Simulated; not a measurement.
# Generalised stacking fault on (112) of a Nb-Li solid solution (54 atoms): cheaper and dearer calculations compared, part 2 of 2

Aim: see how far forces, energy and pressure of generalised stacking fault on (112) of a Nb-Li solid solution (54 atoms) move when the settings change, and what each change costs. A setting counts as converged where the r.m.s. difference of forces stays under 1 % of the r.m.s. force.

Kohn-Sham DFT, PBE, PAW (set soft_2), plane waves.

The cell: 30 Nb and 24 Li. The cell is under 6 Å thick along one periodic direction. The host structure and its lattice constant were typed by rule, without a check against the phase diagram.

So far. Step 8 (Cutoff 300 eV): Forces differ from the reference by 1.1 meV/Å r.m.s., 0.24 % of their size, well within a tolerance of 1 %; the energy by +19 meV/atom. The setting is coarser than the default on purpose. Step 9 (Γ point alone): Forces differ from the reference by 630 meV/Å r.m.s., 132 % of their size, far over a tolerance of 1 %; the energy by -204 meV/atom and the pressure by -2.1 GPa. The setting is coarser than the default on purpose.

### Step 11. The reference in detail (continued)

Valence density in the ca plane at fractional y = 0.000, with atoms of Nb and Li within 0.2 Å of it. It is the smooth field of the valence electrons, not physical close to the nuclei.

Ten even steps from '0' (0.0 e/Å³) to '9' (7.6 e/Å³), each cell a mean:
```
10000000000000000000000100000000000025663000
00000000000000000000004820000000000014663000
00000016400000000000003720000000000001331000
00000017600000000000000000000133100000000000
00000001100000222000000000001466300000000000
20000000000001465200000000001466510000000000
50000000000002566300000000000255310001210000
10000000000001466200000000000012100014541000
00000000000000122100000100000000000025663000
00000000000000000000004820000000000014663000
00000005500000000000003720000000000001331000
00000017710000000000000100000133100000000000
20000001100000121000000000001466300000000000
52000000000001465200000000001466510000000000
63000000000002566300000000000255410001110000
52000000000001465200000000000012100014541000
10000000000000122100000100000000000026663000
00000024310000000000004820000000000014663000
00000146641000000000003720000000000002331000
00000146641000000000000100000000000000000000
20000024530000000000000000000034000000000000
52000001100000131000000000000078100000000000
63000000000000395000000000000022000001210000
52000000000000142000000000000000000014542000
```
Columns run along c (16.0 Å, from fractional 0.00 to 0.63 of the cell), rows up along a (8.8 Å). Atoms in or near the plane, at fractional coordinates: Li at (0.11, 0.86), Li at (0.11, 0.52), Nb at (0.11, 0.19), Nb at (0.22, 0.72), Nb at (0.22, 0.38), Li at (0.22, 0.05), Li at (0.33, 0.57), Li at (0.33, 0.24), Li at (0.33, 0.91), Nb at (0.44, 0.77), Nb at (0.44, 0.43), Li at (0.44, 0.10), Nb at (0.55, 0.62), Nb at (0.55, 0.29) and more.

Electrostatic potential energy in the ca plane at fractional y = 0.000, with atoms of Nb and Li within 0.2 Å of it. With pseudopotentials it is smooth inside the atoms' cores, unlike the true potential.

Ten even steps from '0' (-74 eV) to '9' (12 eV), each cell a mean:
```
99878999999999985100489999999997411379987789
98656899999999996200489999999999755689863247
99756899988899998644689998899999988999840015
99878999864468999888899986679999999999851015
99999999730037999999999986579999888999974236
99999999730026999989999998789998655799998778
99999999852137998767899999999997301489999999
99999999986578996312689999999996200279999999
99878999999899985100489999999997311379987789
98656899999999996200489987789999755689863247
99756899988899998644689863358999988999851015
99878999864468999888899840026999999999851015
99999999730037999999999840015899988999974236
99999999730016999989999863136998655799998778
99999999852137998767899987678997311489999999
99999999986568986313689999999996200279999999
99878999999899985100489999999997411379987679
98656899999999996201489999999999755689863237
98656899999999998534689998889999988899851015
99878999998899999878899986579999999999851014
99999999986689999999999986579999888999974336
99999999985579999989999998789998655799998778
99999999987689998767899999999997311489999999
99999999999999996312689999999996200279999999
```
Columns run along c (16.0 Å, from fractional 0.29 to 0.92 of the cell; values clipped at the 3rd and 97th percentile), rows up along a (8.8 Å). Atoms in or near the plane, at fractional coordinates: Li at (0.33, 0.57), Li at (0.33, 0.24), Li at (0.33, 0.91), Nb at (0.44, 0.77), Nb at (0.44, 0.43), Li at (0.44, 0.10), Nb at (0.55, 0.62), Nb at (0.55, 0.29), Nb at (0.55, 0.96), Nb at (0.66, 0.48), Li at (0.66, 0.15), Li at (0.66, 0.82), Nb at (0.77, 0.68), Nb at (0.77, 0.34) and more.

Mean Bader charges: Li +0.81, Nb -0.65 e. Within 0.4 eV of the Fermi level the largest share is Nb d (88 % of the projected weight).

### Step 12. Structure statistics

These statistics describe the geometry on which the runs were made.

Density 4.61 g/cm³, 19.72 Å³ an atom.

g(r), total and by pair (bins of 0.1 Å):

```
r (Å)  total  Nb-Nb  Nb-Li  Li-Li
 2.75   0.00   0.00   0.00   0.00
 2.85   0.21   0.46   0.14   0.00
 2.95  14.00  13.30  14.60  13.30
 3.05   0.00   0.00   0.00   0.00
 3.15   0.00   0.00   0.00   0.00
 3.25   0.11   0.00   0.11   0.27
 3.35   5.48   5.97   4.45   7.26
 3.45   2.63   2.89   2.61   2.26
 3.55   0.00   0.00   0.00   0.00
 3.65   0.00   0.00   0.00   0.00
 3.75   0.25   0.27   0.33   0.00
 3.85   0.00   0.00   0.00   0.00
 3.95   0.00   0.00   0.00   0.00
 4.05   0.00   0.00   0.00   0.00
 4.15   0.00   0.00   0.00   0.00
 4.25   0.00   0.00   0.00   0.00
 4.35   0.00   0.00   0.00   0.00
 4.45   0.17   0.38   0.00   0.29
 4.55   0.00   0.00   0.00   0.00
 4.65   0.00   0.00   0.00   0.00
 4.75   2.78   3.06   2.58   2.84
 4.85   4.62   5.99   2.73   7.20
 4.95   0.23   0.30   0.19   0.24
 5.05   0.18   0.00   0.37   0.00
 5.15   0.00   0.00   0.00   0.00
 5.25   0.04   0.00   0.08   0.00
 5.35   0.20   0.00   0.41   0.00
 5.45   0.00   0.00   0.00   0.00
 5.55   0.53   0.67   0.46   0.48
 5.65  10.40   9.92  10.90   9.94
 5.75   0.21   0.23   0.21   0.18
 5.85   3.44   3.61   3.18   3.85
 5.95   0.20   0.16   0.23   0.17
 6.05   0.32   0.52   0.13   0.48
 6.15   0.06   0.10   0.00   0.16
 6.25   0.18   0.14   0.24   0.08
 6.35   0.00   0.00   0.00   0.00
 6.45   0.00   0.00   0.00   0.00
 6.55   0.00   0.00   0.00   0.00
 6.65   0.09   0.08   0.08   0.13
 6.75   1.44   1.40   1.54   1.28
 6.85   0.36   0.40   0.33   0.38
 6.95   0.06   0.04   0.10   0.00
 7.05   0.01   0.04   0.00   0.00
```

Local excerpt of 15 atoms (numbers count through the whole input) about Nb23, which bears the longest force; x, y, z are measured from there.

```
atom      x      y      z  distance (Å)     Fx     Fy  Fz (eV/Å)
Nb23   0.00   0.00   0.00          0.00   1.64   0.08       1.76
Li20  -0.99  -2.36  -1.40          2.92   0.02  -0.07       0.15
Nb26   0.97  -2.38   1.39          2.92   0.23   0.00       0.21
Nb22   2.94   0.02  -0.02          2.94  -1.31  -0.02       1.55
Nb29  -0.99   0.01   2.77          2.94   0.71   0.03      -0.34
Li17   0.97   0.01  -2.78          2.95   0.23   0.02       0.01
Nb26   0.97   2.42   1.39          2.95   0.23   0.00       0.21
Li24  -2.96   0.01  -0.01          2.96  -0.04   0.01       0.24
Li20  -0.99   2.44  -1.40          2.98   0.02  -0.07       0.15
Li19   1.95  -2.39  -1.39          3.38  -0.20   0.00       0.06
Li27  -1.98  -2.37   1.39          3.39   0.31  -0.05      -0.13
Nb28   1.94   0.02   2.78          3.39  -0.25  -0.02      -0.87
Li19   1.95   2.42  -1.39          3.40  -0.20   0.00       0.06
Li27  -1.98   2.43   1.39          3.43   0.31  -0.05      -0.13
Li18  -1.98   0.02  -2.80          3.43   0.19   0.00      -0.09
```

### Step 13. What came out

```
free energy per atom        : -2619.5018 eV/atom
density                     : 4.606 g/cm³
pressure                    : -10.26 GPa
r.m.s. force component      : 0.4759 eV/Å
wall time of the 8 DFT runs : 16 min
```

What this shows: Tightening the reference moves its forces by 0.0015 % with the preset high at the same cutoff, within the tolerance. No finished run tests a higher cutoff or a denser k-mesh on its own, so convergence there is open, and in a cell without a clear gap sampling can be the largest error. Of the other numerical variants, support functions medium (0.20 %) and cutoff 300 eV (0.24 %) stay within 1 % of the reference; cutoff 250 eV (4.1 %) and Γ point alone (132 %) lie over 1 %. The change to functional BLYP moves the forces by 78 meV/Å r.m.s. (16 %). Left aside here: spin polarised (0.015 meV/Å). Differences between support functions and plane waves include what basis error the plane-wave run still has.

145 levels are partly filled, by over 2 % (on the run's k-points), as in a metal.

**Limits.** In the spin-polarised runs the search for a state of lower energy was switched off. The geometry was built by rule, was displaced at random and isn't relaxed at this level: its force components are 0.48 eV/Å r.m.s. The pressure of -10 GPa says that the cell would shrink at this level of theory.

Wall times in the study that this comes from, which may hold more runs than are used here (Li4Nb5, 54 atoms), all on 4 threads of Intel Xeon Platinum 8259CL at 2.50GHz (Skylake/Cascade Lake), shared host:

| run | level | k-mesh | cutoff | runs | wall time |
| --- | --- | --- | --- | --- | --- |
| SCF and DOS | PBE | 2×4×1 | 420 eV | 2 | 68 s to 3.9 min each |
| SCF and DOS (altered settings) | PBE | 2×4×1 | 250 eV | 1 | 31 s |
| SCF and DOS | PBE, spin-polarised | 2×4×1 | 420 eV | 1 | 6.2 min |
| SCF | PBE, medium-accuracy support functions | 2×4×1 | 420 eV | 1 | 2.7 min |
| SCF and DOS | BLYP | 2×4×1 | 420 eV | 1 | 64 s |
| SCF and DOS (altered settings) | PBE | 2×4×1 | 300 eV | 1 | 37 s |
| SCF and DOS (altered settings) | PBE | 1×1×1 | 420 eV | 1 | 8.6 s |

[Logs are printed without paths, hosts, clocks, repeated set-up lines and the standing remarks that a program may print on its own settings, such as how far it seeks lower states.]

[Hosts, paths, dates, database ids (printed as entryN), source tags and the programs' standing remarks are cut or masked in the printed files.]
